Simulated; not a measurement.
## 2H-LaBr2 bilayer (AA) in a perpendicular field

Aim: how the 2H-LaBr2 bilayer (AA) screens a field along its normal, and what the field does to its bands. A positive field points along +c.

Method: plane-wave DFT, PBE-D3(BJ), built-in PAW.

## (1) Set-up

The cell holds 6 atoms: 4 Br and 2 La. Cell: a = 4.191 Å, b = 4.191 Å, c = 53.993 Å, α = 90.0°, β = 90.0°, γ = 120.0°. Regions: layer 1: 2H-LaBr2, 3 atoms (2 Br and 1 La); layer 2: 2H-LaBr2, 3 atoms (2 Br and 1 La). Vacuum lies along c.

## (2) Relaxation

The starting cell is a guess, so the in-plane lattice and the atoms are relaxed first, with the slab cut off from its images along the normal.

Input file input.yaml:

```yaml
crystal:
  lattice:
    - [4.191132, 0.0, 0.0]
    - [-2.095566, 3.6296267826, 0.0]
    - [0.0, 0.0, 53.9932130669]
  atoms:
    - { symbol: Br, position: [0.3333333333, 0.6666666667, 0.3935679837] }
    - { symbol: La, position: [0.0, 0.0, 0.4319673148], spin: 1.0 }
    - { symbol: Br, position: [0.3333333333, 0.6666666667, 0.470366646] }
    - { symbol: Br, position: [0.3333333333, 0.6666666667, 0.529633354] }
    - { symbol: La, position: [0.0, 0.0, 0.5680326852], spin: -1.0 }
    - { symbol: Br, position: [0.3333333333, 0.6666666667, 0.6064320163] }
  periodic: [true, true, false]
magnetization:
  spin_polarized: true
kpoints:
  mp_grid: { grid: [12, 12, 1] }
hamiltonian:
  xc: pbe
  dispersion: d3bj
scf:
  occupations: { method: fermi_dirac, width: 0.05 }
  convergence: { dr2_threshold: 1.0e-09 }
relax:
  f_tol: 0.004
  max_steps: 90
  cell: {}
output:
  write_potential: true
  write_density: true
  volumetric_format: npy
```

On the command line:

```sh
dft run input.yaml --threads 4 --pin off --max-ram 12288MiB --backend cpu --events-out ev --progress --plain --runs-dir out
```

Numbers of over 12 decimals in the logs are rounded to 6 here.

Log:

```text
Warning: relax.cell: scf.convergence.dr2_threshold = 1e-9 eV is looser than the 1.2988187886e-10 eV advised for a relaxation that steers and ends on the stress (1e-10 eV for each atom of the cell: 6, times the square of relax.cell.stress_2d_tol = 0.05 N/m over 21.5 Å (the atoms' height at the walk's start and 5 Å past either face), 2.326e-2 GPa, over a crystal's default 0.05). What an SCF threshold leaves in a stress goes as its square root, and in the free energy as the threshold itself, and one threshold admits the most on a small cell: [figures from the program's tests cut] Set scf.convergence.dr2_threshold to 1.2988187886e-10 eV or tighter. [rest of the remark cut]
Engine: dft, x86_64-unknown-linux-gnu
Pseudopotentials: kind: paw
Pseudopotential: Br, paw, valence charge 7, recommended cutoff 420 eV (normal), Br.paw
Pseudopotential: La, paw, valence charge 11, recommended cutoff 420 eV (normal), La.paw
Functional definition: PBE
  parameter kappa = 0.804
  parameter beta = 0.066725
  exchange = pbe_x(kappa = kappa, mu = beta*pi^2/3)
  correlation = pbe_c(beta = beta)
Crystal: 6 atoms, lattice volume = 821.358 Å³
Basis set: ecut = 420 eV, 15835 PW (Γ), exchange–correlation on 60×60×750 points (8 copies of the dense FFT grid, shifted against one another)
Bands: 32, of which v1, the nominal top of the filled ones, is band 25 counted from 1 (24 counted from 0)
Symmetry: 6 space group operations
Space group: P3m1 (ITA 156), of the structure as read, at distance tolerance 9.4e-5 Å
Magnetic group: BNS 187.212 (UNI 1442), of the structure as read, at distance tolerance 9.4e-5 Å
k-points: 19 of 144 (time reversal used)
Non-local potential: Br, projectors of the file, l = 0: 2, l = 1: 2, l = 2: 2
Non-local potential: La, projectors of the file, l = 0: 3, l = 1: 2, l = 2: 2, l = 3: 3
PAW form: soft (Blöchl's): semilocal exchange-correlation on the pseudo side does not see the compensation charge
PAW one-centre angular grid: Br, 110 points (default); XC on 64 Gauss nodes
PAW one-centre angular grid: La, 590 points (default); XC on 64 Gauss nodes
Initial density: superposition of atomic densities (neutral atoms: chi_scale 0, normalization atom)
Starting moments: Σ|m| = 2 μB on 2 of 6 sites
Initial wavefunctions: pseudopotential atomic-orbital guess
Functional: x = pbe(κ = 0.804, μ = 0.219515), c = pbe(β = 0.066725)
iter 1 solved again at ethr=2.37e-3 eV; its pass at ethr=3.10e-3 eV (dr2=1.19e0 eV) is discarded
SCF iter   1: F=—  HF=-23644.539001 eV  |F-HF|=—  |Δ(HF+E_count)|=         —  Δρ=5.24e-3 (↑5.24e-3 ↓5.24e-3)  dr2=1.19e0  dr2_m=6.45e-2  M=-0.000 μB ∫|m|=1.745 μB  β_m=0.30  ethr=2.37e-3  ⟨swp⟩=1.0  Hψ=9146  notcnv=0
Mixer restart at iter 1: flushing history
preconditioner: auto → LDOS  [metal: Δε(μ)=0.064 eV  Ē_g=4.982 eV  σ=0.050 eV  W_gap=0.29  n_scr=28 (ndim 8)  ℏωp=6.6 eV  f_vac=0.714  D(μ)=3.12/eV (n_scr^D=14)]
spin=Collinear: LDOS preconditioning applied to the charge; magnetization (m = ρ↑ − ρ↓) channel mixes plain (no charge-response kernel on spin).
SCF iter   2: F=—  HF=-23644.445709 eV  |F-HF|=—  |Δ(HF+E_count)|=   9.33e-2  Δρ=3.37e-3 (↑3.37e-3 ↓3.37e-3)  dr2=3.29e-1  dr2_m=3.42e-2  M=0.000 μB ∫|m|=1.909 μB  β_m=0.46  ethr=2.37e-3  ⟨swp⟩=5.4  Hψ=2471  notcnv=0  defer=10
SCF iter   3: F=—  HF=-23644.595222 eV  |F-HF|=—  |Δ(HF+E_count)|=   1.50e-1  Δρ=1.27e-3 (↑1.26e-3 ↓1.27e-3)  dr2=2.28e-2  dr2_m=5.75e-3  M=-0.000 μB ∫|m|=2.009 μB  β_m=0.61  ethr=6.57e-4  ⟨swp⟩=8.1  Hψ=3639  notcnv=0  defer=15
SCF iter   4: F=—  HF=-23644.639668 eV  |F-HF|=—  |Δ(HF+E_count)|=         —  Δρ=3.47e-4 (↑3.47e-4 ↓3.39e-4)  dr2=4.41e-3  dr2_m=3.32e-4  M=0.000 μB ∫|m|=2.012 μB  β_m=0.61  ethr=4.55e-5  ⟨swp⟩=4.8  Hψ=3291  notcnv=0  defer=6
SCF iter   5: F=—  HF=-23644.641013 eV  |F-HF|=—  |Δ(HF+E_count)|=   1.35e-3  Δρ=1.10e-4 (↑1.10e-4 ↓1.08e-4)  dr2=6.14e-4  dr2_m=1.88e-5  M=-0.000 μB ∫|m|=2.011 μB  β_m=0.69  ethr=8.81e-6  ⟨swp⟩=3.5  Hψ=2766  notcnv=0  defer=2
SCF iter   6: F=—  HF=-23644.640593 eV  |F-HF|=—  |Δ(HF+E_count)|=   4.19e-4  Δρ=6.54e-5 (↑6.45e-5 ↓6.54e-5)  dr2=3.60e-4  dr2_m=6.22e-6  M=-0.000 μB ∫|m|=2.011 μB  β_m=0.63  ethr=1.23e-6  ⟨swp⟩=3.5  Hψ=2625  notcnv=0  defer=1
SCF iter   7: F=—  HF=-23644.640537 eV  |F-HF|=—  |Δ(HF+E_count)|=   5.63e-5  Δρ=3.00e-5 (↑3.00e-5 ↓2.97e-5)  dr2=7.21e-5  dr2_m=7.78e-7  M=0.000 μB ∫|m|=2.010 μB  β_m=0.60  ethr=7.20e-7  ⟨swp⟩=2.8  Hψ=1965  notcnv=0
SCF iter   8: F=—  HF=-23644.640523 eV  |F-HF|=—  |Δ(HF+E_count)|=   1.38e-5  Δρ=9.52e-6 (↑9.52e-6 ↓9.18e-6)  dr2=8.83e-6  dr2_m=1.76e-7  M=0.000 μB ∫|m|=2.010 μB  β_m=0.56  ethr=1.44e-7  ⟨swp⟩=3.1  Hψ=2315  notcnv=0
SCF iter   9: F=—  HF=-23644.640520 eV  |F-HF|=—  |Δ(HF+E_count)|=   2.84e-6  Δρ=3.62e-6 (↑3.62e-6 ↓3.54e-6)  dr2=2.35e-7  dr2_m=7.25e-8  M=0.000 μB ∫|m|=2.010 μB  β_m=0.78  ethr=1.77e-8  ⟨swp⟩=3.8  Hψ=2604  notcnv=0
SCF iter  10: F=—  HF=-23644.640521 eV  |F-HF|=—  |Δ(HF+E_count)|=   1.13e-7  Δρ=1.05e-6 (↑1.05e-6 ↓1.02e-6)  dr2=5.82e-8  dr2_m=2.34e-9  M=0.000 μB ∫|m|=2.010 μB  β_m=0.68  ethr=4.70e-10  ⟨swp⟩=4.0  Hψ=2984  notcnv=0
SCF iter  11: F=—  HF=-23644.640521 eV  |F-HF|=—  |Δ(HF+E_count)|=   8.05e-9  Δρ=3.51e-7 (↑3.51e-7 ↓3.47e-7)  dr2=3.45e-9  dr2_m=4.53e-10  M=0.000 μB ∫|m|=2.010 μB  β_m=0.64  ethr=1.16e-10  ⟨swp⟩=2.9  Hψ=2490  notcnv=0
SCF iter  12: F=-23644.640521 eV  HF=-23644.640521 eV  |F-HF|=4.77e-10  |Δ(HF+E_count)|=   2.17e-9  Δρ=1.34e-7 (↑1.34e-7 ↓1.21e-7)  dr2=6.18e-10  dr2_m=9.07e-11  M=0.000 μB ∫|m|=2.010 μB  ethr=2.00e-12  ⟨swp⟩=10.3  Hψ=10760  notcnv=0
SCF 1 converged in 12 iterations: F = -23644.640521 eV  dr2 = 6.18e-10
  greatest PAW one-centre occupation: 0.971 electrons in one spin orbital (limit 2), on the La atom at site 1 (counted from 0), in its partial waves of l = 0
relax step   1: F+E_penalty+E_count = -23644.64052050 eV  Δ(F+E_penalty+E_count) = +0.000e0 eV  max|allowed force component| = 1.265e0 eV/Å  Δτ_max = 0.0000 Å  P = -4.994 N/m  Ω = 821.358 Å³  fix = [c, alpha, beta]  reactions: c -0.000 N/m  (12 SCF iters, accepted)
Crystal: 6 atoms, lattice volume = 803.550 Å³
Basis set: ecut = 420 eV, 15457 PW (Γ), exchange–correlation on 60×60×750 points (8 copies of the dense FFT grid, shifted against one another)
Initial density: handed on by an earlier stage of this run
Starting moments: Σ|m| = 2 μB on 2 of 6 sites; this step starts from the density that it was given
Initial wavefunctions: those handed on with the density
iter 1 solved again at ethr=9.02e-4 eV; its pass at ethr=3.10e-3 eV (dr2=4.51e-1 eV) is discarded
[...]
SCF iter   9: F=-23645.112137 eV  HF=-23645.112137 eV  |F-HF|=2.55e-11  |Δ(HF+E_count)|=  6.98e-10  Δρ=6.71e-8 (↑6.71e-8 ↓5.97e-8)  dr2=2.05e-10  dr2_m=3.83e-12  M=0.000 μB ∫|m|=2.023 μB  ethr=2.00e-12  ⟨swp⟩=10.4  Hψ=11002  notcnv=0
SCF 3 converged in 9 iterations: F = -23645.112137 eV  dr2 = 2.05e-10
relax step   3: F+E_penalty+E_count = -23645.11213701 eV  Δ(F+E_penalty+E_count) = -2.825e-2 eV  max|allowed force component| = 7.086e-2 eV/Å  Δτ_max = 0.0805 Å  P = -0.312 N/m  Ω = 785.554 Å³  energy of the carried Pulay correction = +4.168e-4 eV  fix = [c, alpha, beta]  reactions: c -0.000 N/m  (9 SCF iters, accepted)
[...]
relax step   4: F+E_penalty+E_count = -23645.11804522 eV  Δ(F+E_penalty+E_count) = -5.908e-3 eV  max|allowed force component| = 1.743e-2 eV/Å  Δτ_max = 0.0720 Å  P = +0.051 N/m  Ω = 776.143 Å³  energy of the carried Pulay correction = +5.294e-4 eV  fix = [c, alpha, beta]  reactions: c +0.000 N/m  (9 SCF iters, accepted)
[...]
relax step   5: F+E_penalty+E_count = -23645.11855834 eV  Δ(F+E_penalty+E_count) = -5.131e-4 eV  max|allowed force component| = 1.151e-2 eV/Å  Δτ_max = 0.0270 Å  P = +0.023 N/m  Ω = 777.771 Å³  energy of the carried Pulay correction = +5.099e-4 eV  fix = [c, alpha, beta]  reactions: c +0.000 N/m  (8 SCF iters, accepted)
[...]
relax step   6: F+E_penalty+E_count = -23645.11860937 eV  Δ(F+E_penalty+E_count) = -5.103e-5 eV  max|allowed force component| = 1.407e-3 eV/Å  Δτ_max = 0.0042 Å  P = +0.004 N/m  Ω = 777.443 Å³  energy of the carried Pulay correction = +5.138e-4 eV  fix = [c, alpha, beta]  reactions: c +0.000 N/m  (7 SCF iters, accepted)
Initial wavefunctions: pseudopotential atomic-orbital guess (no wavefunctions were taken with the density)
iter 1 solved again at ethr=1.50e-7 eV; its pass at ethr=3.10e-3 eV (dr2=7.52e-5 eV) is discarded
SCF iter   1: F=—  HF=-23645.118026 eV  |F-HF|=—  |Δ(HF+E_count)|=         —  Δρ=6.51e-6 (↑6.50e-6 ↓6.51e-6)  dr2=1.82e-7  dr2_m=4.68e-9  M=0.000 μB ∫|m|=2.024 μB  β_m=0.65  ethr=1.50e-7  ⟨swp⟩=10.1  Hψ=15091  notcnv=0
preconditioner: auto → Resta (q_TF=auto, 1.727 Å⁻¹)  ε∞=2.7  [insulator: Δε(μ)=0.569 eV  Ē_g=5.238 eV  σ=0.050 eV  W_gap=0.99  n_scr=28 (ndim 8)  ℏωp=6.8 eV  f_vac=0.719  D(μ)=0.02/eV (n_scr^D=0)  ε∞_Penn≈2.7  vacuum switching on, ρ_ref=2.0e-3 e/Å³]
spin=Collinear: Resta preconditioning applied to the charge; magnetization (m = ρ↑ − ρ↓) channel mixes plain (no charge-response kernel on spin).
SCF iter   2: F=—  HF=-23645.117999 eV  |F-HF|=—  |Δ(HF+E_count)|=   2.72e-5  Δρ=2.51e-6 (↑2.51e-6 ↓2.51e-6)  dr2=3.28e-8  dr2_m=6.83e-10  M=-0.000 μB ∫|m|=2.024 μB  β_m=0.65  ethr=3.64e-10  ⟨swp⟩=4.4  Hψ=3589  notcnv=0
SCF iter   3: F=—  HF=-23645.117999 eV  |F-HF|=—  |Δ(HF+E_count)|=   1.43e-7  Δρ=3.81e-7 (↑3.61e-7 ↓3.81e-7)  dr2=7.41e-9  dr2_m=8.70e-11  M=0.000 μB ∫|m|=2.024 μB  β_m=0.57  ethr=6.56e-11  ⟨swp⟩=3.7  Hψ=2784  notcnv=0
SCF iter   4: F=-23645.117999 eV  HF=-23645.117999 eV  |F-HF|=6.73e-10  |Δ(HF+E_count)|=  7.93e-10  Δρ=1.06e-7 (↑1.06e-7 ↓1.04e-7)  dr2=1.05e-10  dr2_m=3.53e-12  M=-0.000 μB ∫|m|=2.024 μB  ethr=2.00e-12  ⟨swp⟩=12.2  Hψ=10649  notcnv=0
SCF 7 converged in 4 iterations: F = -23645.117999 eV  dr2 = 1.05e-10
relax step   7: F+E_penalty+E_count = -23645.11799878 eV  Δ(F+E_penalty+E_count) = +6.106e-4 eV  max|allowed force component| = 1.434e-3 eV/Å  Δτ_max = 0.0000 Å  P = +0.008 N/m  Ω = 777.443 Å³  fix = [c, alpha, beta]  reactions: c +0.000 N/m  stress off target by 7.86e-3 N/m on what of the cell is left free  SCF on the basis re-selected at this cell (its energy is not comparable with the rows above)  (4 SCF iters)
basis re-selected at this cell: Δ(F+E_penalty+E_count) = +6.106e-4 eV, ΔP = +0.003 N/m vs the last step (what re-selecting the basis moved, of the pressure what is left beyond the Pulay correction that the steps carried, after the strain that the cell walked since its last selection, with what the two solves' SCF thresholds leave and, on support functions, any second-order correction that the steps lacked; it is no m [...]
WARN: The output density's exchange-correlation potential varies sharply where the density is thin. Do not read a vacuum level from v_tot or v_xc, or from such a field of the output density. On a cell that repeats whose density bears no net charge and no dipole along the vacuum's axis use v_es (v_loc + v_h of the components); under efield.dipole_correction with no amplitude use v_es + v_field, which holds any externa [...]
SCF converged after 4 iterations
Magnetization: -0.0000 μB (25.0000 up, 25.0000 down)
Absolute magnetization: 2.0244 μB (∫|ρ↑−ρ↓|, with the PAW one-centre terms)
Spin contamination: 1.0007 ħ² per cell (⟨S²⟩ above its minimum at these occupations)
Per-site moments (μB) at R_I (Å): [(0.015856, 1.256692), (0.353447, 1.255032), (0.016220, 1.255032), (-0.016220, 1.255032), (-0.353447, 1.255032), (-0.015856, 1.256692)]
Free energy (F): -23645.117999 eV
Harris-Foulkes:  -23645.117999 eV  (|F-HF|=6.73e-10)
Internal energy: -23645.117612 eV  (E = F + TS)
E sigma→0 (E₀):  -23645.117805 eV
Entropy (-TS):   -0.000387 eV (-0.064 meV/atom)
Fermi energy:    -3.901725 eV
--- Per-component energies (eV) ---
  E_band       = -781.438361
  E_kinetic    = 918.120691
  E_local      = -140119.934968  (includes V_loc(G=0)·N_el)
  E_nonlocal   = 474.349970
  E_hartree    = 69415.662647
  E_xc         = -1336.938873
  E_vxc        = -709.729374  (∫ρ·V_xc dr)
  E_paw        = -19821.124910  (= ΣΔE_a)
  E_vpaw       = -175.570431  (= ΣTr[D̂ρ^β])
  E_aug_tail   = -0.000001  (compensation charges beyond the density's cutoff)
  E_ewald      = 66826.121127
  E_disp       = -1.373296  (pairwise vdW)
  E_smearing   = -0.000387  (= −TS)
  E_closure    = -0.000000  (closes the sum)
  Σ components = -23645.117999   (vs F -23645.117999, Δ=0.00e0)
--- Forces (eV/Å), atoms counted from 1 ---
  atom   1  Br     0.00000000    -0.00000000    -0.00103831
  atom   2  La     0.00000000    -0.00000000    -0.00108626
  atom   3  Br     0.00000000    -0.00000000     0.00143432
  atom   4  Br     0.00000000    -0.00000000    -0.00143334
  atom   5  La     0.00000000    -0.00000000     0.00108667
  atom   6  Br     0.00000000    -0.00000000     0.00103683
  max |Σ_I F_I| component: 1.00e-7 eV/Å
--- 2D stress c σ (N/m, compression-positive) ---
        0.007859       0.000000       0.000000
        0.000000       0.007859       0.000000
        0.000000       0.000000       0.000000
  P = ½ c Tr σ = 0.0079 N/m
--- Band table (eV; the first three rows and the last of 38) ---
  k-point 0 ↑: bands = [... 21 lower, -7.9265, -7.9265, -7.7906, -4.2993, -3.2904, -3.1985, -3.0134, -2.9348, ... 3 higher]
  k-point 1 ↑: bands = [... 21 lower, -7.9539, -7.9355, -7.7026, -4.3029, -3.2629, -3.1804, -2.9752, -2.9634, ... 3 higher]
  k-point 2 ↑: bands = [... 21 lower, -7.9509, -7.9410, -7.6776, -4.3871, -3.3313, -3.1234, -3.0081, -2.9353, ... 3 higher]
  k-point 18 ↓: bands = [... 21 lower, -8.2889, -8.2007, -8.0644, -4.1360, -3.2055, -3.0730, -2.9988, -2.9312, ... 3 higher]
  the weakly bound empty levels are not read free of the cell's end (no_gap_told)
--- Relaxed structure (6 steps of the walk, 6 accepted, 1 SCFs on fresh bases) ---
  F+E_penalty+E_count = -23645.11799878 eV   max|allowed force component| = 1.434e-3 eV/Å   (the final SCF, on the basis selected at the relaxed cell)
  cell:  # Å, volume = 777.4433 Å³
    - [4.077552, 0, 0]
    - [-2.038776, 3.531263, 0]
    - [0, 0, 53.9932130669]
  atoms:
    - { symbol: Br, position: [0.333333, 0.666667, 0.394118] }
    - { symbol: La, position: [-1.9407918084947944e-18, -2.878355989888597e-17, 0.429932] }
    - { symbol: Br, position: [0.333333, 0.666667, 0.465628] }
    - { symbol: Br, position: [0.333333, 0.666667, 0.534372] }
    - { symbol: La, position: [1.9407915458537435e-18, -2.8783559898885975e-17, 0.570068] }
    - { symbol: Br, position: [0.333333, 0.666667, 0.605882] }
```

The job ended after 6 min (4 threads of Intel Xeon Platinum 8259CL at 2.50GHz (Skylake/Cascade Lake), shared host; peak memory 1.7 GiB).

Step by step:

```csv
step,energy less that of the first step (eV),largest force component (eV/Å),volume (Å³)
1,0.0000,1.2651,821.36
2,-0.4434,0.1511,803.55
3,-0.4716,0.0709,785.55
4,-0.4775,0.0174,776.14
5,-0.4780,0.0115,777.77
6,-0.4781,0.0014,777.44
7*,-0.4775,0.0014,777.44
```

Relaxation steps marked * repeat the geometry before them on a plane-wave basis chosen anew for their cell, so energy and pressure can jump there.

The run keeps the 6 symmetry operations that it works with, so distortions that break them were not tested.

```csv
cell as run,before,after,change
a (Å),4.191,4.078,-2.7 %
b (Å),4.191,4.078,-2.7 %
```

The atoms that moved most (Å, along periodic axes as changes of fractional coordinates times the final cell, across vacuum about the mean position):

```csv
atom,dx,dy,dz,length
Br3,0.000,0.000,-0.256,0.256
Br4,0.000,0.000,0.256,0.256
La2,0.000,0.000,-0.110,0.110
La5,0.000,0.000,0.110,0.110
Br1,0.000,0.000,0.030,0.030
Br6,0.000,0.000,-0.030,0.030
```

Final coordinates:

```xyz
6
Lattice="4.0776 0.0000 0.0000 -2.0388 3.5313 0.0000 0.0000 0.0000 53.9932" Properties=species:S:1:pos:R:3
Br    0.0000    2.3542   21.2797
La    0.0000    0.0000   23.2134
Br    0.0000    2.3542   25.1408
Br    0.0000    2.3542   28.8525
La    0.0000    0.0000   30.7798
Br    0.0000    2.3542   32.7135
```

This step gave:

| Quantity | Value |
| --- | --- |
| energy at zero smearing | -23645.1178 eV |
| site moments | 0.01586, 0.3534, 0.01622, -0.01622, -0.3534, -0.01586 μB |

Site moment by atom:

```csv
atom,site moment (μB)
Br1,0.016
La2,0.353
Br3,0.016
Br4,-0.016
La5,-0.353
Br6,-0.016
```

The lattice constant a goes from 4.191 to 4.078 Å.

(Part 1 of 4 ends here.)

[Logs are printed without paths, hosts, clocks, repeated set-up lines and the standing remarks that a program may print on its own settings, such as how far it seeks lower states.]

[Hosts, paths, dates, database ids (printed as entryN), source tags and the programs' standing remarks are cut or masked in the printed files.]

[Maps of the electrostatic potential energy from the program leave out the sawtooth potential of an applied field or a dipole correction, so their vacuum need not be flat; planar profiles and work functions include it.]
